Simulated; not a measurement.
**A faulty run on the unslipped end of a generalised stacking fault on (111) (glide set) of a GaP-AlP solid solution (72 atoms)**

Program: an electronic-structure code. The cell: 18 Al, 36 P and 18 Ga.

Input file input.yaml:

```yaml
crystal:
  lattice:
    - [6.68331, 0.0, 0.0]
    - [0.0, 11.57583, 0.0]
    - [0.0, 0.0, 19.10326]
  atoms:
    - { symbol: Al, position: [0.49974, 0.16469, 0.0197] }
    - { symbol: P, position: [0.50325, 0.16679, 0.14378] }
    - { symbol: Ga, position: [0.83196, 0.16707, 0.18567] }
    - { symbol: P, position: [0.83603, 0.16841, 0.30947] }
    - { symbol: Ga, position: [0.00096, 0.00086, 0.0202] }
    - { symbol: P, position: [0.99611, 0.99994, 0.14529] }
    - { symbol: Al, position: [0.33421, 0.00026, 0.18533] }
    - { symbol: P, position: [0.33248, 0.99992, 0.30897] }
    - { symbol: Ga, position: [0.66514, 0.00057, 0.35109] }
    - { symbol: P, position: [0.6667, 0.99819, 0.47508] }
    - { symbol: Al, position: [0.49916, 0.50025, 0.01993] }
    - { symbol: P, position: [0.49983, 0.50019, 0.14412] }
    - { symbol: Ga, position: [0.83153, 0.49929, 0.18554] }
    - { symbol: P, position: [0.83331, 0.49907, 0.30821] }
    - { symbol: Al, position: [0.00135, 0.33292, 0.0212] }
    - { symbol: P, position: [0.99863, 0.3325, 0.14419] }
    - { symbol: Ga, position: [0.33294, 0.33346, 0.18511] }
    - { symbol: P, position: [0.334, 0.33304, 0.30974] }
    [... 48 atom lines left out ...]
    - { symbol: Ga, position: [0.66746, 0.66634, 0.84504] }
    - { symbol: P, position: [0.66751, 0.66693, 0.96825] }
    - { symbol: Ga, position: [0.16799, 0.50025, 0.84606] }
    - { symbol: P, position: [0.1659, 0.49922, 0.97104] }
    - { symbol: Al, position: [0.16949, 0.83486, 0.84413] }
    - { symbol: P, position: [0.16632, 0.83301, 0.96964] }
kpoints:
  mp_grid: { grid: [0, 1, 1] }
hamiltonian:
  xc: pbe
scf:
  occupations: { method: gaussian, width: 0.05 }
  max_iter: 75
output:
  forces: true
```

Launch:

```bash
> dft run input.yaml --threads 4 --pin off --max-ram 8192MiB --backend cpu --events-out ev --progress --plain --runs-dir out
```

What it wrote:

```text
Error: invalid value for `kpoints.mp_grid.grid`: each dimension must be in 1..=255
```

Run time: 0.05 s. Hardware: 4 threads of Arm Neoverse V1, shared host; peak memory 0.075 GiB.

**Question.** What is wrong with this input, and how is it mended?

A zero in the k-mesh: kpoints.mp_grid.grid = [0, 1, 1].

The fix is to set kpoints.mp_grid.grid back to [2, 1, 1].

The program refused it before any cycle.

[Logs are printed without paths, hosts, clocks, repeated set-up lines and the standing remarks that a program may print on its own settings, such as how far it seeks lower states.]

[Hosts, paths, dates, database ids (printed as entryN), source tags and the programs' standing remarks are cut or masked in the printed files.]
